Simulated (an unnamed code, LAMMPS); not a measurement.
# Molecular dynamics of glassy 66SiO2-15Li2O-9CaO-9BaO (mol %) (149 atoms), part 2 of 3

Wanted: a short trajectory of glassy 66SiO2-15Li2O-9CaO-9BaO (mol %) (149 atoms) with its pair distributions.

unnamed code; Kohn-Sham DFT, PBE, PAW (set soft_2), plane waves.

The cell: 35 Si, 16 Li, 5 Ca, 5 Ba and 88 O. The quench rate of 50 K/ps far exceeds what a furnace or splat quench reaches. The starting topology of bonds comes from the classical model. Sampling is at Γ alone, for a cell whose shortest periodic width is 13 Å. Spin–orbit coupling is left out.

So far. Step 3 (Dynamics at 600 K): Mean square displacement from the first frame to the last: Si 0.061 Å², Li 0.39 Å², Ca 0.17 Å², Ba 0.062 Å², O 0.098 Å².

## 3. Dynamics at 600 K (continued)

Mean square displacement against time lag:

| time lag (fs) | Ba (Å²) | Ca (Å²) | Li (Å²) | O (Å²) | Si (Å²) |
| --- | --- | --- | --- | --- | --- |
| 1.0 | 1.1e-5 | 4.6e-5 | 2.3e-4 | 9.7e-5 | 6.7e-5 |
| 2.0 | 4.6e-5 | 1.8e-4 | 9.3e-4 | 3.9e-4 | 2.7e-4 |
| 4.0 | 1.8e-4 | 7.4e-4 | 0.00373 | 0.00153 | 0.00105 |
| 7.0 | 5.6e-4 | 0.00228 | 0.0113 | 0.00453 | 0.00309 |
| 9.0 | 9.3e-4 | 0.00378 | 0.0185 | 0.00721 | 0.00489 |
| 11.0 | 0.00138 | 0.00565 | 0.0272 | 0.0103 | 0.00693 |
| 12.0 | 0.00165 | 0.00673 | 0.0321 | 0.0119 | 0.00801 |
| 14.0 | 0.00224 | 0.00916 | 0.0428 | 0.0154 | 0.0102 |
| 18.0 | 0.00370 | 0.0151 | 0.0674 | 0.0224 | 0.0145 |
| 19.0 | 0.00412 | 0.0168 | 0.0740 | 0.0241 | 0.0155 |
| 21.0 | 0.00502 | 0.0204 | 0.0876 | 0.0275 | 0.0174 |
| 23.0 | 0.00602 | 0.0244 | 0.102 | 0.0307 | 0.0190 |
| 24.0 | 0.00654 | 0.0265 | 0.109 | 0.0323 | 0.0198 |
| 28.0 | 0.00886 | 0.0356 | 0.137 | 0.0385 | 0.0223 |
| 30.0 | 0.0101 | 0.0406 | 0.151 | 0.0415 | 0.0234 |
| 31.0 | 0.0108 | 0.0432 | 0.157 | 0.0431 | 0.0238 |
| 33.0 | 0.0122 | 0.0485 | 0.170 | 0.0461 | 0.0248 |
| 35.0 | 0.0137 | 0.0539 | 0.183 | 0.0492 | 0.0257 |
| 38.0 | 0.0161 | 0.0625 | 0.201 | 0.0539 | 0.0271 |
| 40.0 | 0.0177 | 0.0683 | 0.212 | 0.0570 | 0.0281 |
| 42.0 | 0.0195 | 0.0743 | 0.222 | 0.0600 | 0.0292 |

Over the second half of 83 fs the temperature averages 670 K, falling from about 712 to 625 K (means over the first and last quarter of that half). The conserved energy stays within 0.17 meV/atom, peak to peak. From first frame to last Li has the largest mean square displacement, 0.39 Å² at the end; the farthest move is 1.03 Å. The run spans 0.08 ps, too short for its means to be equilibrium values.

## 4. Structure statistics late in the run

The g(r) is a mean over the second half; what follows it is taken at the last frame.

Density 2.81 g/cm³, 13.42 Å³ an atom.

Mean of 15 frames. Pair distribution functions g(r), in bins of 0.2 Å:

| r (Å) | total | O-O | O-Si | O-Li | O-Ba | O-Ca | Si-Si |
| --- | --- | --- | --- | --- | --- | --- | --- |
| 1.40 | 0.01 | 0.00 | 0.05 | 0.00 | 0.00 | 0.00 | 0.00 |
| 1.60 | 3.12 | 0.00 | 11.14 | 0.29 | 0.00 | 0.00 | 0.00 |
| 1.80 | 0.90 | 0.00 | 2.21 | 2.29 | 0.00 | 0.00 | 0.00 |
| 2.00 | 0.45 | 0.00 | 0.00 | 3.44 | 0.00 | 0.43 | 0.00 |
| 2.20 | 0.26 | 0.00 | 0.00 | 1.08 | 0.05 | 2.86 | 0.00 |
| 2.40 | 0.33 | 0.32 | 0.00 | 0.71 | 0.78 | 2.18 | 0.00 |
| 2.60 | 1.46 | 3.38 | 0.02 | 0.43 | 1.93 | 1.81 | 0.04 |
| 2.80 | 1.24 | 2.49 | 0.03 | 0.51 | 2.67 | 1.39 | 0.34 |
| 3.00 | 0.82 | 0.76 | 0.05 | 0.57 | 1.63 | 0.78 | 2.88 |
| 3.20 | 1.01 | 0.92 | 0.34 | 0.87 | 1.01 | 0.54 | 3.54 |
| 3.40 | 0.97 | 0.89 | 0.94 | 1.00 | 0.60 | 0.54 | 0.19 |
| 3.60 | 0.93 | 0.81 | 1.25 | 0.89 | 0.28 | 0.79 | 0.01 |
| 3.80 | 1.15 | 0.77 | 1.68 | 1.33 | 1.15 | 0.85 | 0.25 |
| 4.00 | 1.02 | 0.68 | 1.66 | 1.09 | 0.89 | 0.86 | 0.71 |
| 4.20 | 1.16 | 0.75 | 1.94 | 1.04 | 1.08 | 1.31 | 1.13 |
| 4.40 | 1.01 | 0.69 | 1.25 | 1.42 | 1.01 | 1.23 | 0.88 |
| 4.60 | 0.91 | 0.91 | 0.80 | 1.06 | 0.86 | 1.20 | 1.34 |
| 4.80 | 0.99 | 1.19 | 0.75 | 0.97 | 0.99 | 1.42 | 1.01 |
| 5.00 | 1.06 | 1.43 | 0.69 | 0.94 | 1.29 | 0.95 | 1.47 |
| 5.20 | 0.99 | 1.37 | 0.59 | 0.78 | 1.30 | 0.82 | 1.23 |
| 5.40 | 1.01 | 1.23 | 0.77 | 0.79 | 1.17 | 0.61 | 1.22 |
| 5.60 | 0.98 | 0.98 | 0.93 | 0.84 | 0.99 | 0.88 | 1.14 |
| 5.80 | 0.94 | 0.84 | 0.95 | 1.05 | 0.92 | 0.63 | 0.94 |
| 6.00 | 0.95 | 0.82 | 1.06 | 1.05 | 0.93 | 1.02 | 0.78 |
| 6.20 | 1.00 | 0.89 | 1.28 | 1.06 | 0.74 | 0.99 | 0.54 |

Bonds by pair of elements; cutoffs follow the first minimum of g(r), held within bounds set by covalent radii, and pairs that aren't listed don't count as bonded:

| pair A-B | cutoff (Å) | bonds | mean length (Å) | spread (Å) | shortest (Å) | B about A | A about B |
| --- | --- | --- | --- | --- | --- | --- | --- |
| O-Si | 2.16 | 140 | 1.65 | 0.056 | 1.52 | 1.59 | 4 |
| O-Li | 2.58 | 58 | 2.05 | 0.276 | 1.63 | 0.659 | 3.62 |
| O-Ba | 3.58 | 40 | 2.87 | 0.287 | 2.30 | 0.455 | 8 |
| O-Ca | 2.83 | 27 | 2.42 | 0.218 | 2.09 | 0.307 | 5.4 |

The cutoff for O-Ca falls short of the minimum of g(r), so counts run low and odd coordinations can be artefacts.

How many atoms have how many bonded neighbours:

| element | mean | 2 | 3 | 4 | 5 | 6 | 7 | 8 | 9 |
| --- | --- | --- | --- | --- | --- | --- | --- | --- | --- |
| Ba | 8 | 0 | 0 | 0 | 0 | 0 | 1 | 3 | 1 |
| Ca | 5.4 | 0 | 0 | 2 | 0 | 2 | 1 | 0 | 0 |
| Li | 3.62 | 1 | 5 | 9 | 1 | 0 | 0 | 0 | 0 |
| O | 3.01 | 23 | 42 | 22 | 1 | 0 | 0 | 0 | 0 |
| Si | 4 | 0 | 0 | 35 | 0 | 0 | 0 | 0 | 0 |

Bond angles, per cent of each kind in bins of 5°:

| angle (°) | O-Si-O | O-Li-O | Li-O-Si | O-Ca-O |
| --- | --- | --- | --- | --- |
| 55–60 | 0.0 | 1.2 | 0.0 | 1.6 |
| 60–65 | 0.0 | 0.0 | 0.0 | 7.9 |
| 65–70 | 0.0 | 2.5 | 0.0 | 4.8 |
| 70–75 | 0.0 | 5.0 | 1.4 | 4.8 |
| 75–80 | 0.0 | 2.5 | 1.4 | 11.1 |
| 80–85 | 0.0 | 1.2 | 2.7 | 11.1 |
| 85–90 | 0.0 | 5.0 | 4.0 | 9.5 |
| 90–95 | 1.4 | 5.0 | 5.4 | 9.5 |
| 95–100 | 7.6 | 10.0 | 10.8 | 4.8 |
| 100–105 | 17.6 | 8.8 | 6.8 | 1.6 |
| 105–110 | 31.9 | 5.0 | 13.5 | 3.2 |
| 110–115 | 21.9 | 12.5 | 10.8 | 0.0 |
| 115–120 | 11.9 | 13.8 | 8.1 | 4.8 |
| 120–125 | 6.7 | 10.0 | 6.8 | 0.0 |
| 125–130 | 0.5 | 7.5 | 14.9 | 0.0 |
| 130–135 | 0.0 | 1.2 | 4.0 | 6.3 |
| 135–140 | 0.5 | 1.2 | 4.0 | 3.2 |
| 140–145 | 0.0 | 3.8 | 2.7 | 3.2 |
| 145–150 | 0.0 | 2.5 | 1.4 | 3.2 |
| 150–155 | 0.0 | 1.2 | 0.0 | 1.6 |
| 155–160 | 0.0 | 0.0 | 0.0 | 3.2 |
| 160–165 | 0.0 | 0.0 | 0.0 | 3.2 |
| 165–170 | 0.0 | 0.0 | 1.4 | 1.6 |

Bond angles (no mean is given where the spread exceeds 20°):

| angle | count | mean (°) | spread (°) |
| --- | --- | --- | --- |
| O-Si-O | 210 | 109 | 6.8 |
| O-Li-O | 80 | 109 | 19.9 |
| Li-O-Si | 74 | 113 | 17.3 |
| O-Ca-O | 63 | - | - |

Oxygen atoms by the number of network formers (Si, P, Ge, B, Al, As, Ga) bound to them:

| network formers bound to O | O atoms | per cent |
| --- | --- | --- |
| 0 | 0 | 0 |
| 1 | 36 | 40.9 |
| 2 | 52 | 59.1 |

Network units: each former by its oxygen neighbours and how many of them bridge to another former:

| former | O neighbours | bridging O | atoms |
| --- | --- | --- | --- |
| Si | 4 | 1 | 2 |
| Si | 4 | 2 | 7 |
| Si | 4 | 3 | 16 |
| Si | 4 | 4 | 10 |

Bond length by coordination (bonds to H left out):

| element | coordination | atoms | mean bond length (Å) |
| --- | --- | --- | --- |
| Ba | 7 | 1 | 2.92 |
| Ba | 8 | 3 | 2.84 |
| Ba | 9 | 1 | 2.92 |
| Ca | 4 | 2 | 2.40 |
| Ca | 6 | 2 | 2.41 |
| Ca | 7 | 1 | 2.45 |
| Li | 2 | 1 | 1.66 |
| Li | 3 | 5 | 2 |
| Li | 4 | 9 | 2.07 |
| Li | 5 | 1 | 2.28 |
| O | 2 | 23 | 1.65 |
| O | 3 | 42 | 2.01 |
| O | 4 | 22 | 2.16 |
| O | 5 | 1 | 2.27 |

Rings of the network by King's shortest-path rule, up to 12 atoms, one path for each pair of neighbours; H, halogens, alkali and alkaline-earth atoms are left out, and the last column divides by all other atoms, bonded or not:

| ring size (atoms) | rings | per network atom |
| --- | --- | --- |
| 8 | 4 | 0.033 |
| 10 | 2 | 0.016 |
| 12 | 7 | 0.057 |

For some of the pairs, g(r) has its first main peak near 2.7 Å (O-O), 1.6 Å (O-Si), 1.9 Å (O-Li), 2.8 Å (O-Ba), 2.3 Å (O-Ca) and 3.1 Å (Si-Si). The O-Si-O angle averages 109° with a spread of 7°. 59 % of the oxygens bridge two formers (Si) and 41 % are non-bridging. The commonest Si unit has 4 oxygens, 3 of them shared with other formers (16 of 35 atoms). Rings of 12 atoms are the most common (54 % of those counted); sizes run from 8 to 12, where the search stops.

## 5. Single point at the last frame

The last frame is solved again with fuller output, to read the electronic structure of a thermally displaced geometry.

File input.yaml:

```yaml
crystal:
  lattice:
    - [12.59923, 0.0, 0.0]
    - [0.0, 12.59923, 0.0]
    - [0.0, 0.0, 12.59923]
  atoms:
    - { symbol: Si, position: [0.45343, 0.28602, 0.27433] }
    - { symbol: Si, position: [0.19644, 0.13567, 0.85355] }
    - { symbol: Si, position: [0.02046, 0.04437, 0.55354] }
    - { symbol: Si, position: [0.58046, 0.53861, 0.08805] }
    - { symbol: Si, position: [0.86233, 0.2523, 0.15353] }
    - { symbol: Si, position: [0.02146, 0.47203, 0.69994] }
    - { symbol: Si, position: [0.62671, 0.46745, 0.62231] }
    - { symbol: Si, position: [0.35469, 0.07146, 0.2586] }
    - { symbol: Si, position: [0.85352, 0.01536, 0.13344] }
    - { symbol: Si, position: [0.72613, 0.52246, 0.2889] }
    - { symbol: Si, position: [0.46718, 0.37837, 0.75803] }
    - { symbol: Si, position: [0.67223, 0.9846, 0.66772] }
    - { symbol: Si, position: [0.75179, 0.29804, 0.38369] }
    - { symbol: Si, position: [0.53284, 0.82365, 0.55549] }
    - { symbol: Si, position: [0.31009, 0.9527, 0.73909] }
    - { symbol: Si, position: [0.50619, 0.87257, 0.31866] }
    - { symbol: Si, position: [0.28044, 0.41978, 0.16159] }
    - { symbol: Si, position: [0.06885, 0.32916, 0.25806] }
    - { symbol: Si, position: [0.43741, 0.46091, 0.46328] }
    - { symbol: Si, position: [0.7595, 0.58984, 0.93866] }
    - { symbol: Si, position: [0.23007, 0.53082, 0.57082] }
    - { symbol: Si, position: [0.95655, 0.65926, 0.56308] }
    - { symbol: Si, position: [0.45837, 0.89306, 0.93115] }
    - { symbol: Si, position: [0.8335, 0.32742, 0.60727] }
    - { symbol: Si, position: [0.1625, 0.78754, 0.04956] }
    - { symbol: Si, position: [0.72301, 0.65833, 0.51425] }
    - { symbol: Si, position: [0.03092, 0.7578, 0.25625] }
    - { symbol: Si, position: [0.28872, 0.75851, 0.59627] }
    - { symbol: Si, position: [0.37956, 0.67432, 0.01017] }
    - { symbol: Si, position: [0.07229, 0.55579, 0.38146] }
    - { symbol: Si, position: [0.79058, 0.33491, 0.95329] }
    - { symbol: Si, position: [0.55723, 0.30966, 0.9855] }
    [... 111 atom lines left out ...]
    - { symbol: O, position: [0.48275, 0.35602, 0.89315] }
    - { symbol: O, position: [0.85694, 0.04795, 0.84322] }
    - { symbol: O, position: [0.98706, 0.5709, 0.47074] }
    - { symbol: O, position: [0.68459, 0.27078, 0.93038] }
    - { symbol: O, position: [0.56248, 0.4483, 0.51275] }
    - { symbol: O, position: [0.49866, 0.20158, 0.0303] }
kpoints:
  mp_grid: { grid: [1, 1, 1] }
hamiltonian:
  xc: pbe
scf:
  occupations: { method: fixed }
output:
  forces: true
  stress: true
  populations: true
  dos:
    method: { smearing: { sigma: 0.1 } }
    de: 0.1
    projected: { site_lists: { Ba: [Ba], Ca: [Ca], Li: [Li], O: [O], Si: [Si] } }
  eigenvalues: true
  write_density: true
  write_potential: true
  volumetric_format: npy
  elf: true
```

Launch:

```console
> dft run input.yaml --threads 4 --pin off --max-ram 8192MiB --backend cpu --events-out ev --progress --plain --runs-dir out
```

Numbers of over 12 decimals in the logs are rounded to 6 here.

The log of the run:

```text
[...]
Crystal: 149 atoms, lattice volume = 2000.009 Å³
Basis set: ecut = 420 eV, 39127 PW (Γ), exchange–correlation on 180×180×180 points (8 copies of the dense FFT grid, shifted against one another)
Bands: 557, of which v1, the nominal top of the filled ones, is band 408 counted from 1 (407 counted from 0)
Symmetry: 1 space group operations
[...]
k-points: 1
[...]
SCF iter   1: F=—  HF=-114464.249024 eV  |F-HF|=—  |Δ(HF+E_count)|=         —  Δρ=1.99e-3  dr2=1.10e-1  ethr=1.77e-3  ⟨swp⟩=5.0  Hψ=2118  notcnv=0  defer=147
[...]
SCF iter   9: F=-114464.263325 eV  HF=-114464.263325 eV  |F-HF|=5.81e-8  |Δ(HF+E_count)|=   3.78e-7  Δρ=1.77e-6  dr2=7.09e-8  ethr=1.23e-11  ⟨swp⟩=25.0  Hψ=5825  notcnv=0
SCF 1 converged in 9 iterations: F = -114464.263325 eV  dr2 = 7.09e-8
[...]
SCF converged after 9 iterations
Free energy (F): -114464.263325 eV
[...]
Internal energy: -114464.263325 eV  (E = F + TS)
E sigma→0 (E₀):  -114464.263325 eV
Fermi energy:    4.186852 eV
[...]
--- Forces (eV/Å), atoms counted from 1 ---
  atom   1  Si     0.08640062    -0.08164784     1.99418428
  atom   2  Si     0.93237340     0.65608709     0.41172305
  atom   3  Si    -1.97152814     2.36378108     2.37829669
  atom   4  Si    -2.57827519     1.22054084     1.07518001
  atom   5  Si    -0.77499039     2.14758598     1.64548310
  atom   6  Si     0.30927011     1.07501065     3.66342277
  atom   7  Si    -0.33209778    -1.61474994     1.59391205
  atom   8  Si    -0.83546243    -1.96055373     0.22079313
  atom   9  Si    -3.24875217     0.63929120     1.91457767
  atom  10  Si     0.37740787     3.46686532     0.06779247
  atom  11  Si    -1.36802151     3.08283344     3.41520722
  atom  12  Si    -1.51731259     1.89100503    -1.10784573
  atom  13  Si     1.18146502    -0.75699525    -0.98454639
  atom  14  Si    -2.38627038    -0.22343119     1.12403743
[...]
atom 148  O     -1.59469122     0.11467429     0.64988683
  atom 149  O      0.78480835    -0.10371143    -0.63208507
  max |Σ_I F_I| component: 1.73e-4 eV/Å
--- Stress (GPa, compression-positive) ---
        0.842163       0.419160       0.970551
        0.419158       2.106425      -0.363299
        0.970552      -0.363300       0.056825
  P = ⅓ Tr σ = 1.0018 GPa (10.018 kbar)
--- Band table (eV) ---
[...]
--- Löwdin populations: 149 sites ---
  site symbol       q [e]
     0     Si      2.3250
     1     Si      2.4044
     2     Si      2.4547
[...]
148      O      6.7782
  spilling = 0.013611 (of n_electrons = 816.000000)
```

Wall time 49 s (4 threads of Arm Neoverse V2, shared host); peak memory 3.2 GiB.

Read from the output:

- free energy: -114464.2633 eV
- free energy per atom: -768.2165 eV/atom
- SCF cycles: 9
- pressure: 1.002 GPa
- r.m.s. force component: 1.261 eV/Å
- longest force: 4.979 eV/Å
- Fermi energy: 4.187 eV
- gap (highest filled to lowest empty level): 3.554 eV
- spilling of the projection: 0.01361

Length of the force by element:

| element | coordination | atoms | mean length of the force (eV/Å) | spread | least | most |
| --- | --- | --- | --- | --- | --- | --- |
| Ba | all | 5 | 1.05 | 0.635 | 0.605 | 2.31 |
| Ca | all | 5 | 1.09 | 0.668 | 0.174 | 2.25 |
| Li | all | 16 | 0.963 | 0.521 | 0.354 | 2.11 |
| O | all | 88 | 1.77 | 1.02 | 0.258 | 4.98 |
| Si | all | 35 | 2.81 | 0.985 | 0.982 | 4.80 |

Löwdin charges by element (they lack the spilled electrons, 0.075 e an atom on average):

| element | coordination | atoms | mean charge (e) | spread | least | most |
| --- | --- | --- | --- | --- | --- | --- |
| Ba | all | 5 | 1.88 | 0.0143 | 1.86 | 1.90 |
| Ca | all | 5 | 1.77 | 0.0061 | 1.77 | 1.78 |
| Li | all | 16 | 0.786 | 0.0232 | 0.737 | 0.814 |
| O | all | 88 | -0.884 | 0.103 | -1.06 | -0.753 |
| Si | all | 35 | 1.66 | 0.0699 | 1.52 | 1.78 |

States in the cell by windows of 1 eV, zero at the Fermi level; the larger projections on atomic orbitals stand beside the total:

| from (eV) | to (eV) | total | O p | Si p | O s | Ba p |
| --- | --- | --- | --- | --- | --- | --- |
| -18 | -17 | 33.3 | 0.6 | 3.8 | 25.3 | 0.1 |
| -17 | -16 | 39.1 | 0.6 | 4.6 | 30.7 | 0.3 |
| -16 | -15 | 4.3 | 0.1 | 0.6 | 3.4 | 0.0 |
| -15 | -12 | 0.0 | 0.0 | 0.0 | 0.0 | 0.0 |
| -12 | -11 | 1.4 | 0.1 | 0.0 | 0.0 | 1.3 |
| -11 | -10 | 28.2 | 5.2 | 0.4 | 0.5 | 20.4 |
| -10 | -9 | 20.9 | 10.2 | 1.0 | 0.8 | 5.7 |
| -9 | -8 | 18.1 | 12.4 | 1.8 | 0.9 | 0.2 |
| -8 | -7 | 23.5 | 17.0 | 3.5 | 0.8 | 0.1 |
| -7 | -6 | 33.1 | 25.0 | 6.0 | 0.7 | 0.1 |
| -6 | -5 | 31.8 | 24.6 | 4.2 | 1.6 | 0.1 |
| -5 | -4 | 73.5 | 60.3 | 6.4 | 3.4 | 0.2 |
| -4 | -3 | 86.9 | 76.4 | 4.6 | 2.1 | 0.3 |
| -3 | -2 | 98.7 | 90.8 | 2.8 | 1.3 | 0.3 |
| -2 | -1 | 91.6 | 85.9 | 1.7 | 0.6 | 0.4 |
| -1 | 0 | 49.2 | 46.4 | 0.8 | 0.3 | 0.3 |
| 0 | 1 | 1.0 | 0.9 | 0.0 | 0.0 | 0.0 |
| 1 | 3 | 0.0 | 0.0 | 0.0 | 0.0 | 0.0 |
| 3 | 4 | 2.0 | 0.1 | 0.1 | 0.5 | 0.0 |
| 4 | 5 | 9.9 | 1.1 | 1.0 | 1.3 | 0.0 |

With fixed occupations the program's Fermi level is the highest filled level; weight inside the gap is the broadening of levels at its edges.

Between -26 and -18 eV lie 139 more states.

The stored curve holds about 774 of the 816 electrons; the rest, give or take the few that broadening carries across the Fermi level, lie in deeper levels below its range.

[end of part 2 of 3]

[Logs are printed without paths, hosts, clocks, repeated set-up lines and the standing remarks that a program may print on its own settings, such as how far it seeks lower states.]

[Hosts, paths, dates, database ids (printed as entryN), source tags and the programs' standing remarks are cut or masked in the printed files.]
